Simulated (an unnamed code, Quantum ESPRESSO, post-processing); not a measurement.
# Thickness dependence of 1T-CaI2, part 4 of 7

Aim: screening, gap and ionisation potential of 1T-CaI2 against the number of layers.

Quantum ESPRESSO 7.5; plane-wave DFT, vdW-DF-cx, GBRV ultrasoft pseudopotentials made under PBE; geometry by the unnamed code with PAW datasets.

So far. Step 6 (Electrostatic potential, 1 layer): The slope in the vacuum is 0.100 eV/Å for an applied 0.10 V/Å, as it should be. Step 7 (Band structure, 1 layer: no field): Along this path the valence top lies at Γ and the conduction bottom at M.

## 8. Polarisability from the dipole between 0 and 0.1 V/A, 1 layer

Read from the output:

- change of slope in the vacuum: 0.09999 eV/Å
- polarisability a cell: 7.235 Å³
- sheet polarisability 4πα/A: 5.085 Å

Change of the potential energy, second field less first against z:

z (Å), change of the potential energy, second field less first (eV) and a bar from the least value:
```
      0.0     -0.378 #######
      0.5     -0.706 
      1.0     -0.656 #
      1.5     -0.606 ##
      2.0     -0.556 ###
      2.5     -0.506 ####
      3.0     -0.456 #####
      3.5     -0.406 ######
      4.0     -0.356 ########
      4.5     -0.306 #########
      5.0     -0.257 ##########
      5.5     -0.207 ###########
      6.0     -0.159 ############
      6.5     -0.115 #############
      7.0     -0.077 ##############
      7.5     -0.053 ##############
      8.0     -0.040 ##############
      8.5     -0.033 ###############
      9.0     -0.028 ###############
      9.5     -0.019 ###############
     10.0     -0.004 ###############
     10.5      0.012 ###############
     11.0      0.024 ################
     11.5      0.031 ################
     12.0      0.037 ################
     12.5      0.046 ################
     13.0      0.065 #################
     13.5      0.097 #################
     14.0      0.140 ##################
     14.5      0.187 ###################
     15.0      0.236 ####################
     15.5      0.285 #####################
     16.0      0.335 ######################
     16.5      0.385 ########################
     17.0      0.435 #########################
     17.5      0.485 ##########################
     18.0      0.535 ###########################
     18.5      0.585 ############################
     19.0      0.635 #############################
     19.5      0.685 ##############################
     20.0      0.018 ################
```

## 9. Geometry from the unnamed code, 2 layers

Level of this step: plane-wave DFT, PBE-D3(BJ), unnamed-code PAW (unnamed code).

System of this step: 1T-CaI2, 2 layers, AA stacking. The cell holds 6 atoms: 4 I and 2 Ca. Its edges and angles: a = 4.550 Å, b = 4.550 Å, c = 26.747 Å, α = 90.0°, β = 90.0°, γ = 120.0°. It derives from CaI2. Vacuum lies along c.

input.yaml

```yaml
crystal:
  lattice:
    - [4.55, 0.0, 0.0]
    - [-2.275, 3.9404155872, 0.0]
    - [0.0, 0.0, 26.7471893618]
  atoms:
    - { symbol: I, position: [0.6666666667, 0.3333333333, 0.3177903998] }
    - { symbol: Ca, position: [0.0, 0.0, 0.3780508376] }
    - { symbol: I, position: [0.3333333333, 0.6666666667, 0.4383112753] }
    - { symbol: I, position: [0.6666666667, 0.3333333333, 0.5616887247] }
    - { symbol: Ca, position: [0.0, 0.0, 0.6219491624] }
    - { symbol: I, position: [0.3333333333, 0.6666666667, 0.6822096002] }
kpoints:
  mp_grid: { grid: [6, 6, 1] }
hamiltonian:
  xc: pbe
  dispersion: d3bj
scf:
  occupations: { method: fermi_dirac, width: 0.05 }
  convergence: { dr2_threshold: 1.0e-08 }
efield:
  axis: 3
  dipole_correction: true
  ramp_position: 0.97
  ramp_width: 0.04
relax:
  f_tol: 0.01
  cell: { fix: [c, alpha, beta] }
output:
  write_potential: true
  write_density: true
  volumetric_format: npy
```

Started as:

```sh
$ dft run input.yaml --threads 4 --pin off --max-ram 8192MiB --backend cpu --events-out ev --progress --plain --runs-dir out
```

Numbers of over 12 decimals in the logs are rounded to 6 here.

The log of the run:

```text
[...]
Crystal: 6 atoms, lattice volume = 479.547 Å³
Basis set: ecut = 420 eV, 9455 PW (Γ), exchange–correlation on 64×64×360 points (8 copies of the dense FFT grid, shifted against one another)
Bands: 53, of which v1, the nominal top of the filled ones, is band 44 counted from 1 (43 counted from 0)
Symmetry: 6 space group operations
k-points: 7 of 36 (time reversal used)
[...]
SCF iter   1: F=—  HF=-33696.550366 eV  |F-HF|=—  |Δ(HF+E_count)|=         —  Δρ=6.47e-4  dr2=1.08e-2  ethr=1.77e-3  p=0.000 e·Å  D=1.58e-5 V/Å  ΔV_dip=-0.00 eV  dr2_dipole=3.37e-8  V_vac-E_F(+/−)=4.67/4.67 eV  ⟨swp⟩=18.4  Hψ=2430  notcnv=0
[...]
SCF iter   9: F=-33696.555159 eV  HF=-33696.555159 eV  |F-HF|=2.55e-9  |Δ(HF+E_count)|=   2.14e-8  Δρ=3.95e-7  dr2=3.82e-9  ethr=1.14e-11  p=-0.000 e·Å  D=-3.50e-6 V/Å  ΔV_dip=0.00 eV  dr2_dipole=5.78e-11  V_vac-E_F(+/−)=4.61/4.61 eV  ⟨swp⟩=8.0  Hψ=2227  notcnv=0
SCF 1 converged in 9 iterations: F = -33696.555159 eV  dr2 = 3.82e-9
[...]
relax step   1: F+E_penalty+E_count = -33696.55515870 eV  Δ(F+E_penalty+E_count) = +0.000e0 eV  max|allowed force component| = 4.537e-1 eV/Å  Δτ_max = 0.0000 Å  P = +0.522 GPa  Ω = 479.547 Å³  fix = [c, alpha, beta]  reactions: c +0.971 GPa  (9 SCF iters, accepted)
Crystal: 6 atoms, lattice volume = 468.268 Å³
Basis set: ecut = 420 eV, 9179 PW (Γ), exchange–correlation on 64×64×360 points (8 copies of the dense FFT grid, shifted against one another)
[...]
SCF iter   8: F=-33696.640372 eV  HF=-33696.640372 eV  |F-HF|=3.06e-9  |Δ(HF+E_count)|=   8.99e-8  Δρ=7.40e-7  dr2=2.99e-9  ethr=1.14e-11  p=0.000 e·Å  D=6.64e-6 V/Å  ΔV_dip=-0.00 eV  dr2_dipole=4.15e-12  V_vac-E_F(+/−)=4.77/4.77 eV  ⟨swp⟩=9.3  Hψ=2166  notcnv=0
SCF 2 converged in 8 iterations: F = -33696.640372 eV  dr2 = 2.99e-9
[...]
relax step   2: F+E_penalty+E_count = -33696.64037248 eV  Δ(F+E_penalty+E_count) = -8.521e-2 eV  max|allowed force component| = 3.140e-1 eV/Å  Δτ_max = 0.1936 Å  P = -0.244 GPa  Ω = 468.268 Å³  energy of the carried Pulay correction = +4.332e-4 eV  fix = [c, alpha, beta]  reactions: c -0.058 GPa  (8 SCF iters, accepted)
Crystal: 6 atoms, lattice volume = 464.292 Å³
Basis set: ecut = 420 eV, 9095 PW (Γ), exchange–correlation on 64×64×360 points (8 copies of the dense FFT grid, shifted against one another)
[...]
SCF iter   8: F=-33696.687220 eV  HF=-33696.687220 eV  |F-HF|=2.07e-9  |Δ(HF+E_count)|=   5.50e-8  Δρ=4.50e-7  dr2=1.30e-9  ethr=1.14e-11  p=-0.000 e·Å  D=-5.28e-6 V/Å  ΔV_dip=0.00 eV  dr2_dipole=6.41e-14  V_vac-E_F(+/−)=4.76/4.76 eV  ⟨swp⟩=9.0  Hψ=2134  notcnv=0
SCF 3 converged in 8 iterations: F = -33696.687220 eV  dr2 = 1.30e-9
relax step   3: F+E_penalty+E_count = -33696.68722037 eV  Δ(F+E_penalty+E_count) = -4.685e-2 eV  max|allowed force component| = 3.572e-2 eV/Å  Δτ_max = 0.1527 Å  P = -0.094 GPa  Ω = 464.292 Å³  energy of the carried Pulay correction = +5.884e-4 eV  fix = [c, alpha, beta]  reactions: c +0.029 GPa  (8 SCF iters, accepted)
[...]
relax step   4: F+E_penalty+E_count = -33696.69157953 eV  Δ(F+E_penalty+E_count) = -4.359e-3 eV  max|allowed force component| = 1.073e-2 eV/Å  Δτ_max = 0.0649 Å  P = -0.056 GPa  Ω = 460.829 Å³  energy of the carried Pulay correction = +7.246e-4 eV  fix = [c, alpha, beta]  reactions: c +0.007 GPa  (7 SCF iters, accepted)
[...]
relax step   5: F+E_penalty+E_count = -33696.69327206 eV  Δ(F+E_penalty+E_count) = -1.693e-3 eV  max|allowed force component| = 4.618e-3 eV/Å  Δτ_max = 0.0173 Å  P = -0.011 GPa  Ω = 456.467 Å³  energy of the carried Pulay correction = +8.977e-4 eV  fix = [c, alpha, beta]  reactions: c -0.004 GPa  (6 SCF iters, accepted)
Basis set: ecut = 420 eV, 8975 PW (Γ), exchange–correlation on 60×60×360 points (8 copies of the dense FFT grid, shifted against one another)
[...]
SCF iter   4: F=-33696.692336 eV  HF=-33696.692336 eV  |F-HF|=5.38e-10  |Δ(HF+E_count)|=   3.21e-8  Δρ=1.84e-6  dr2=4.11e-9  ethr=1.14e-11  p=-0.000 e·Å  D=-5.24e-6 V/Å  ΔV_dip=0.00 eV  dr2_dipole=8.26e-14  V_vac-E_F(+/−)=4.77/4.77 eV  ⟨swp⟩=13.6  Hψ=2617  notcnv=0
SCF 6 converged in 4 iterations: F = -33696.692336 eV  dr2 = 4.11e-9
relax step   6: F+E_penalty+E_count = -33696.69233584 eV  Δ(F+E_penalty+E_count) = +9.362e-4 eV  max|allowed force component| = 4.600e-3 eV/Å  Δτ_max = 0.0000 Å  P = -0.010 GPa  Ω = 456.467 Å³  fix = [c, alpha, beta]  reactions: c -0.004 GPa  stress off target by 1.36e-2 GPa on what of the cell is left free  SCF on the basis re-selected at this cell (its energy is not comparable with the rows above)  (4 SCF iters)
[...]
SCF converged after 4 iterations
Free energy (F): -33696.692336 eV
[...]
Internal energy: -33696.692336 eV  (E = F + TS)
E sigma→0 (E₀):  -33696.692336 eV
Fermi energy:    0.860409 eV
Dipole field:    D = -0.000005 V/Å  (p = -0.000013 e·Å, saw-weighted, corrected)
Work function:   Φ+ = 4.7656 eV   Φ− = 4.7655 eV
[...]
--- Forces (eV/Å), atoms counted from 1 ---
  atom   1  I      0.00000000     0.00000000     0.00334657
  atom   2  Ca     0.00000000    -0.00000000    -0.00459894
  atom   3  I      0.00000000    -0.00000000    -0.00109069
  atom   4  I      0.00000000     0.00000000     0.00109017
  atom   5  Ca     0.00000000     0.00000000     0.00459969
  atom   6  I      0.00000000    -0.00000000    -0.00334701
  max |Σ_I F_I| component: 2.05e-7 eV/Å
--- Stress (GPa, compression-positive) ---
       -0.013626       0.000000       0.000000
        0.000000      -0.013626       0.000000
        0.000000       0.000000      -0.004000
  P = ⅓ Tr σ = -0.0104 GPa (-0.104 kbar)
--- Band table (eV; the first three rows and the last of 7) ---
  k-point 0: bands = [... 40 lower, -1.0692, -1.0692, -0.9957, -0.9957, 3.5178, 3.5282, 3.5979, 3.5979, ... 5 higher]
  k-point 1: bands = [... 40 lower, -1.3919, -1.2515, -1.1548, -1.0780, 3.2938, 3.3570, 3.8726, 3.8777, ... 5 higher]
  k-point 2: bands = [... 40 lower, -1.5718, -1.5589, -1.4518, -1.3634, 2.8842, 2.9529, 4.2366, 4.2553, ... 5 higher]
  k-point 6: bands = [... 40 lower, -1.9158, -1.9158, -1.6554, -1.6554, 3.8528, 3.9912, 4.0136, 4.0136, ... 5 higher]
--- Relaxed structure (5 steps of the walk, 5 accepted, 1 SCFs on fresh bases) ---
[...]
cell:  # Å, volume = 456.4672 Å³
    - [4.439156, 0, 0]
    - [-2.219578, 3.844422, 0]
    - [0, 0, 26.7471893618]
  atoms:
    - { symbol: I, position: [0.666667, 0.333333, 0.303487] }
    - { symbol: Ca, position: [0, 0, 0.370373] }
    - { symbol: I, position: [0.333333, 0.666667, 0.437006] }
    - { symbol: I, position: [0.666667, 0.333333, 0.562994] }
    - { symbol: Ca, position: [0, 0, 0.629627] }
    - { symbol: I, position: [0.333333, 0.666667, 0.696513] }
```

Elapsed: 24 s, on 4 threads of Arm Neoverse V1, shared host; peak memory 0.86 GiB; 95 s of CPU time.

The steps of the relaxation:

```csv
step,energy less that of the first step (eV),largest force component (eV/Å),pressure (GPa),volume (Å³)
1,0.0000,0.4537,0.52,479.55
2,-0.0852,0.3140,-0.24,468.27
3,-0.1321,0.0357,-0.09,464.29
4,-0.1364,0.0107,-0.06,460.83
5,-0.1381,0.0046,-0.01,456.47
6*,-0.1372,0.0046,-0.01,456.47
```

Relaxation steps marked * repeat the geometry before them on a plane-wave basis chosen anew for their cell, so energy and pressure can jump there.

```csv
cell as run,before,after,change
a (Å),4.550,4.439,-2.4 %
b (Å),4.550,4.439,-2.4 %
```

The atoms that moved most (Å, along periodic axes as changes of fractional coordinates times the final cell, across vacuum about the mean position):

```csv
atom,dx,dy,dz,length
I1,0.000,0.000,-0.383,0.383
I6,0.000,0.000,0.383,0.383
Ca5,0.000,0.000,0.205,0.205
Ca2,0.000,0.000,-0.205,0.205
I3,0.000,0.000,-0.035,0.035
I4,0.000,0.000,0.035,0.035
```

The relaxed structure:

```xyz
6
Lattice="4.4392 0.0000 0.0000 -2.2196 3.8444 0.0000 0.0000 0.0000 26.7472" Properties=species:S:1:pos:R:3
I     2.2196    1.2815    8.1174
Ca    0.0000    0.0000    9.9064
I     0.0000    2.5629   11.6887
I     2.2196    1.2815   15.0585
Ca    0.0000    0.0000   16.8407
I     0.0000    2.5629   18.6298
```

This step gave:

```
free energy                                                      : -33696.6923 eV
Fermi energy                                                     : 0.8604 eV
gap by band count                                                : 3.710 eV
dipole along the normal                                          : -1.26e-5 e·Å
vacuum level at the upper face over a Fermi level inside the gap : 4.766 eV
vacuum level at the lower face over a Fermi level inside the gap : 4.765 eV
```

## 10. Self-consistent run, 2 layers: no field

Level of this step: plane-wave DFT, vdW-DF-cx, GBRV ultrasoft pseudopotentials made under PBE (Quantum ESPRESSO 7.5). input_dft overrides the functional of the files.

n2.f0.in

```
&control
  prefix = 'n2.f0'
  outdir = './out'
  pseudo_dir = './pseudo'
  calculation = 'scf'
  tprnfor = .true.
  tefield = .true.
  dipfield = .true.
/
&system
  ibrav = 0
  nat = 6
  ntyp = 2
  ecutwfc = 40
  ecutrho = 200
  input_dft = 'vdw-df-cx'
  occupations = 'smearing'
  smearing = 'fd'
  degauss = 0.004
  edir = 3
  emaxpos = 0.97
  eopreg = 0.04
  eamp = 0.0
  nbnd = 28
/
&electrons
  conv_thr = 1e-09
  mixing_beta = 0.4
  electron_maxstep = 120
  mixing_mode = 'plain'
/
ATOMIC_SPECIES
  I   126.9045  i_pbe_v1.uspp.F.UPF
  Ca  40.0780  ca_pbe_v1.uspp.F.UPF
CELL_PARAMETERS angstrom
  4.43915592454610 -0.00000000000000 -0.00000000000000
  -2.21957796227305 3.84442180201712 -0.00000000000000
  -0.00000000000000 -0.00000000000000 26.74718936180000
ATOMIC_POSITIONS crystal
  I   0.666666666667 0.333333333333 0.303486505328
  Ca  -0.000000000000 -0.000000000000 0.370373411928
  I   0.333333333333 0.666666666667 0.437006436059
  I   0.666666666667 0.333333333333 0.562993552239
  Ca  -0.000000000000 0.000000000000 0.629626617205
  I   0.333333333333 0.666666666667 0.696513477240
K_POINTS automatic
  6 6 1 0 0 0
```

Started as:

```sh
$ OMP_NUM_THREADS=1 mpirun -n 4 pw.x -nk 2 -in n2.f0.in > n2.f0.out
```

The log of the run:

```text
[banner, memory and clock lines left out]
Program PWSCF v.7.5 starts
[...]
number of electrons       =        48.00
     number of Kohn-Sham states=           28
     kinetic-energy cutoff     =      40.0000  Ry
     charge density cutoff     =     200.0000  Ry
[...]
number of k points=    20  Fermi-Dirac smearing, width (Ry)=  0.0040
[...]
Dense  grid:   147017 G-vectors     FFT dimensions: (  40,  40, 240)
[...]
negative rho (up, down):  1.305E-04 0.000E+00
[...]
Starting wfcs are   36 randomized atomic wfcs
[...]
negative rho (up, down):  1.154E-04 0.000E+00
[...]
estimated scf accuracy    <       0.05757591 Ry
[...]
negative rho (up, down):  1.078E-04 0.000E+00
[...]
estimated scf accuracy    <       0.00961406 Ry
[...]
negative rho (up, down):  1.039E-04 0.000E+00
[...]
estimated scf accuracy    <       0.00204822 Ry
[...]
negative rho (up, down):  9.989E-05 0.000E+00
[...]
estimated scf accuracy    <       0.00018214 Ry
[...]
negative rho (up, down):  9.789E-05 0.000E+00
[...]
estimated scf accuracy    <       0.00003345 Ry
[...]
negative rho (up, down):  9.681E-05 0.000E+00
[...]
estimated scf accuracy    <       0.00000473 Ry
[...]
negative rho (up, down):  9.643E-05 0.000E+00
[...]
estimated scf accuracy    <       0.00000972 Ry
[...]
negative rho (up, down):  9.625E-05 0.000E+00
[...]
estimated scf accuracy    <       0.00000010 Ry
[...]
negative rho (up, down):  9.616E-05 0.000E+00
[...]
estimated scf accuracy    <       0.00000011 Ry
[...]
negative rho (up, down):  9.611E-05 0.000E+00
[...]
estimated scf accuracy    <       0.00000001 Ry
[...]
negative rho (up, down):  9.608E-05 0.000E+00
[...]
estimated scf accuracy    <          2.7E-09 Ry
[...]
negative rho (up, down):  9.607E-05 0.000E+00
[...]
Total length         48.5231 bohr
[...]
estimated scf accuracy    <          1.4E-09 Ry
[...]
negative rho (up, down):  9.605E-05 0.000E+00
[...]
Computed dipole along edir(3) :
        Dipole                0.0000 Ry au,          0.0000 Debye
        Dipole field          0.0000 Ry au,
        Potential amp.       -0.0000 Ry
        Total length         48.5231 bohr
[...]
the Fermi energy is    -0.0728 ev
!    total energy              =    -411.84641512 Ry
     estimated scf accuracy    <          4.8E-10 Ry
     smearing contrib. (-TS)   =      -0.00000000 Ry
     internal energy E=F+TS    =    -411.84641512 Ry
[...]
one-electron contribution =   -1142.96224829 Ry
     hartree contribution      =     577.30614698 Ry
     xc contribution           =    -216.26168252 Ry
     ewald contribution        =     370.07136870 Ry
     electric field correction =       0.00000000 Ry
     convergence has been achieved in  13 iterations
     negative rho (up, down):  9.605E-05 0.000E+00
[...]
Total force =     0.003387     Total SCF correction =     0.000044
[...]
```

This step gave:

* free energy: -5603.4559 eV
* Fermi energy: -0.0728 eV
* dipole along the normal: 0 e·Å
* valence top, on the run's zero: -1.796 eV
* conduction bottom, on the run's zero: 1.948 eV
* gap by band count: 3.744 eV

## 11. Electrostatic potential, 2 layers

n2.f0.pot.in

```
&inputpp
  prefix = 'n2.f0'
  outdir = './out'
  filplot = 'n2.f0.pot.dat'
  plot_num = 11
/
```

Started as:

```sh
$ OMP_NUM_THREADS=1 mpirun -n 4 pp.x -in n2.f0.pot.in > n2.f0.pot.out
```

Read from the output:

- slope of the potential above: 6.17e-5 eV/Å
- upper vacuum line continued to the top atoms, over the valence top: 6.723 eV
- slope of the potential below: -4.10e-5 eV/Å
- lower vacuum line continued to the bottom atoms, over the valence top: 6.723 eV
- vacuum level at the upper face over the valence top of the mesh: 6.724 eV
- vacuum level at the lower face over the valence top of the mesh: 6.724 eV

## 12. SCF with pw.x, 2 layers: field 0.1 V/Å

n2.f1.in, as its differences from the input of step 10:

```diff
@@ -1,3 +1,3 @@
 &control
-  prefix = 'n2.f0'
+  prefix = 'n2.f1'
   outdir = './out'
@@ -22,3 +22,3 @@
   eopreg = 0.04
-  eamp = 0.0
+  eamp = 0.00194469
   nbnd = 28
@@ -30,2 +30,3 @@
   mixing_mode = 'plain'
+  startingpot = 'file'
 /
```

Started as:

```sh
$ cp -r out/n2.f0.save out/n2.f1.save
$ OMP_NUM_THREADS=1 mpirun -n 4 pw.x -nk 2 -in n2.f1.in > n2.f1.out
```

The log of the run:

```text
[banner, memory and clock lines left out]
Program PWSCF v.7.5 starts
[...]
number of electrons       =        48.00
     number of Kohn-Sham states=           28
     kinetic-energy cutoff     =      40.0000  Ry
     charge density cutoff     =     200.0000  Ry
[...]
number of k points=    20  Fermi-Dirac smearing, width (Ry)=  0.0040
[...]
Dense  grid:   147017 G-vectors     FFT dimensions: (  40,  40, 240)
[...]
The initial density is read from file :
[...]
negative rho (up, down):  9.605E-05 0.000E+00
[...]
Starting wfcs are   36 randomized atomic wfcs
[...]
negative rho (up, down):  9.567E-05 0.000E+00
[...]
estimated scf accuracy    <       0.00564723 Ry
[...]
negative rho (up, down):  9.578E-05 0.000E+00
[...]
estimated scf accuracy    <       0.00356703 Ry
[...]
negative rho (up, down):  9.574E-05 0.000E+00
[...]
estimated scf accuracy    <       0.00003039 Ry
[...]
negative rho (up, down):  9.577E-05 0.000E+00
[...]
estimated scf accuracy    <       0.00000536 Ry
[...]
negative rho (up, down):  9.585E-05 0.000E+00
[...]
estimated scf accuracy    <       0.00000184 Ry
[...]
negative rho (up, down):  9.590E-05 0.000E+00
[...]
estimated scf accuracy    <       0.00000019 Ry
[...]
negative rho (up, down):  9.593E-05 0.000E+00
[...]
estimated scf accuracy    <          6.5E-09 Ry
[...]
negative rho (up, down):  9.594E-05 0.000E+00
[...]
estimated scf accuracy    <          2.5E-09 Ry
[...]
negative rho (up, down):  9.594E-05 0.000E+00
[...]
estimated scf accuracy    <          1.1E-09 Ry
[...]
negative rho (up, down):  9.593E-05 0.000E+00
[...]
Computed dipole along edir(3) :
        Dipole                0.1823 Ry au,          0.4633 Debye
        Dipole field          0.0007 Ry au,
        E field amplitude [Ha a.u.]:  1.9447E-03
        Potential amp.        0.1166 Ry
        Total length         48.5231 bohr
[...]
the Fermi energy is    -0.0184 ev
!    total energy              =    -411.84676998 Ry
     estimated scf accuracy    <          2.0E-10 Ry
     smearing contrib. (-TS)   =      -0.00000000 Ry
     internal energy E=F+TS    =    -411.84676998 Ry
[...]
one-electron contribution =   -1142.96075671 Ry
     hartree contribution      =     577.30479196 Ry
     xc contribution           =    -216.26160048 Ry
     ewald contribution        =     370.07136870 Ry
     electric field correction =      -0.00057345 Ry
     convergence has been achieved in  10 iterations
     negative rho (up, down):  9.593E-05 0.000E+00
[...]
Total force =     0.004479     Total SCF correction =     0.000053
[...]
```

Read from the output:

* free energy: -5603.4608 eV
* Fermi energy: -0.0184 eV
* dipole along the normal: 0.09646 e·Å
* valence top, on the run's zero: -1.712 eV
* conduction bottom, on the run's zero: 1.901 eV
* gap by band count: 3.613 eV

## 13. Electrostatic potential, 2 layers

n2.f1.pot.in

```
&inputpp
  prefix = 'n2.f1'
  outdir = './out'
  filplot = 'n2.f1.pot.dat'
  plot_num = 11
/
```

Started as:

```sh
$ OMP_NUM_THREADS=1 mpirun -n 4 pp.x -in n2.f1.pot.in > n2.f1.pot.out
```

Read from the output:

```
slope of the potential above                                          : 0.1001 eV/Å
upper vacuum line continued to the top atoms, over the valence top    : 6.670 eV
slope of the potential below                                          : 0.09995 eV/Å
lower vacuum line continued to the bottom atoms, over the valence top : 6.642 eV
```

The slope in the vacuum is 0.100 eV/Å for an applied 0.10 V/Å, as it should be.

(Continued in part 5 of 7.)

[Logs are printed without paths, hosts, clocks, repeated set-up lines and the standing remarks that a program may print on its own settings, such as how far it seeks lower states.]

[Hosts, paths, dates, database ids (printed as entryN), source tags and the programs' standing remarks are cut or masked in the printed files.]

[Maps of the electrostatic potential energy from the unnamed code leave out the sawtooth potential of an applied field or a dipole correction, so their vacuum need not be flat; planar profiles and work functions include it.]
